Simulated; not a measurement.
# GeS2 monolayer (2H): optical mode 5 A2'' against strain, fitted and tested on a withheld row

System: GeS2 monolayer (2H), 1 Ge and 2 S in the cell.

Method: DFT PBE, scalar-relativistic, plane waves, PAW; PAW set soft_1. Settings shared by all rows: cutoff 420 eV, 15×15×1 k-mesh. The width is clamped, so the contraction across the strain that a free sheet shows is left out. These are harmonic frequencies at zero temperature: anharmonic shifts, linewidths and thermal expansion are left out. The starting cell was built on a prototype and not taken from a measurement. Only the zone centre was solved, so an instability at another wavevector cannot show here.

Optical modes are counted from below at rest and tracked from member to member by their patterns, and modes that stay within 0.3 cm⁻¹ of each other stand once; imaginary frequencies occur in the series; the cell is clamped and the atoms are relaxed; all runs use 15×15×1 k points and Methfessel-Paxton smearing of 0.2 eV.

Results; the value marked ? is withheld:

```csv
strain (%),optical mode 5 A2'' (cm⁻¹)
-3,332.86
-2,334.52
-1,335.10
0,334.39
1,332.37
2,328.97
3,324.36
4,318.96
5,?
```

**Question.** Fit the rows given and predict the optical mode 5 A2'' at strain = 5 %.

**Law.** A mode that keeps its pattern shifts smoothly with strain, linearly at first; a cubic holds the slope and its change. In symbols, ω = c0 + c1 x + c2 x² + c3 x³, x in %, with optical mode 5 A2'' in cm⁻¹.

**Fit.** Least squares on 8 rows gives c0 = 334.329, c1 = -1.4377, c2 = -0.63073 and c3 = 0.0062374.

```csv
strain (%),computed,fit,computed − fit
-3,332.86,332.797,0.063
-2,334.52,334.632,-0.112
-1,335.10,335.130,-0.030
0,334.39,334.329,0.061
1,332.37,332.267,0.103
2,328.97,328.981,-0.011
3,324.36,324.508,-0.148
4,318.96,318.886,0.074
```

At zero strain the mode shifts by -1.44 cm⁻¹, or -0.43 %, for each percent of strain.

**Prediction.** At strain = 5 % the law predicts 312.152 cm⁻¹. The computed value is 313.57 cm⁻¹, 1.418 above the prediction (0.5 % of it). The row lies beyond the fitted rows, so this is an extrapolation. The miss is 16 times the rms residual of the fit, 0.086.

So the prediction fails: the law follows the fitted rows but not this one.

Wall times in the study that this comes from, which may hold more runs than are used here (PBE, GeS2, 3 atoms, k-mesh 15×15×1, cutoff 420 eV), all on 4 threads of Arm Neoverse V1, shared host:

| run | runs | wall time |
| --- | --- | --- |
| cell relaxation | 2 | 23 to 31 s each |
| DFPT phonons | 9 | 42 to 78 s each |
| relaxation of atoms | 8 | 34 to 47 s each |

[Logs are printed without paths, hosts, clocks, repeated set-up lines and the standing remarks that a program may print on its own settings, such as how far it seeks lower states.]

[Hosts, paths, dates, database ids (printed as entryN), source tags and the programs' standing remarks are cut or masked in the printed files.]
